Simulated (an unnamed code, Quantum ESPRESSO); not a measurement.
## Equation of state of rock salt ZrN

How stiff is rock salt ZrN under hydrostatic load? Each row scales the relaxed cell evenly and relaxes the atoms. The phase is followed to these pressures whether or not it stays the stable one.

Calculated with Quantum ESPRESSO 7.5, PBEsol, GBRV 1.5 ultrasoft potentials, cutoff 680 eV, Fermi–Dirac smearing 0.05 eV, k-mesh 16×16×16, no spin polarisation, no spin-orbit coupling.

Reference cell, relaxed at zero pressure with PBEsol (Fm-3m): a = 3.2182 Å, b = 3.2182 Å, c = 3.2182 Å, α = 60.00°, β = 60.00°, γ = 60.00°.

```
atom       x       y       z
  Zr  0.0000  0.0000  0.0000
   N  0.5000  0.5000  0.5000
```

| V (Å³/atom) | V/V0 | P (GPa) | E − E0 (meV/atom) |
| --- | --- | --- | --- |
| 11.3124 | 0.9600 | 11.980 | 17.3 |
| 11.5481 | 0.9800 | 5.675 | 4.3 |
| 12.0194 | 1.0200 | −5.101 | 3.7 |
| 12.2551 | 1.0400 | −9.689 | 14.5 |
| 12.4908 | 1.0600 | −13.814 | 31.6 |

V0 = 11.7837 Å³ an atom, where the residual pressure P0 is +0.002 GPa. **Question.** Fit the Birch–Murnaghan law and give the pressure and the energy at V = 11.0767 Å³ an atom, a row left out above.

With the Eulerian strain f = ½[(V0/V)^(2/3) − 1] and F = (P − P0)/[3f(1 + 2f)^(5/2)], the third-order law is the line F = B0 + (3/2) B0 (B′ − 4) f.

| f | F (GPa) |
| --- | --- |
| 0.01379 | 270.44 |
| 0.00678 | 269.77 |
| −0.00656 | 268.07 |
| −0.01291 | 267.22 |
| −0.01905 | 266.37 |

A straight line through the 5 rows: the means are −0.00359 for f and 268.37 for F, Σ(Δx)² = 0.0007443 and ΣΔxΔy = 0.09302, so the slope is 0.09302/0.0007443 = 124.98 and the intercept 268.37 − (124.98)(−0.00359) = 268.82.

Hence B0 = 268.8 GPa and B′ = 4 + (125.0)/(1.5 × 268.8) = 4.31. For the withheld volume f = 0.02106, F = 271.45 GPa and P = 19.01 GPa, an extrapolation past the fitted rows. The run itself gives 18.99 GPa, so the estimate misses by 0.02 GPa, more than the largest misfit of the fitted rows (0.00 GPa).

Integrating the same law gives E − E0 = (9/2) B0 V0 f²[1 + (B′ − 4) f] + P0(V0 − V), with 1 GPa Å³ = 6.2415 meV: 39.7 meV an atom. The run itself gives 40.2 meV, so the estimate misses by 0.5 meV; the fitted rows themselves lie up to 0.5 meV off the law.

The same fit over all rows at other levels or in other programs gives B0 = 269 GPa with PBEsol (unnamed code).

Wall times in the study that this comes from, which may hold more runs than are used here (PBEsol, ZrN, 2 atoms, k-mesh 16×16×16), on shared hosts:

| program | run | cutoff | hardware | runs | wall time |
| --- | --- | --- | --- | --- | --- |
| unnamed code | cell relaxation | 600 eV | 4 threads of Arm Neoverse V2 | 1 | 4.1 s |
| unnamed code | relaxation of atoms | 600 eV | 4 threads of Arm Neoverse V2 | 7 | 0.91 to 1.4 s each |

[Logs are printed without paths, hosts, clocks, repeated set-up lines and the standing remarks that a program may print on its own settings, such as how far it seeks lower states.]
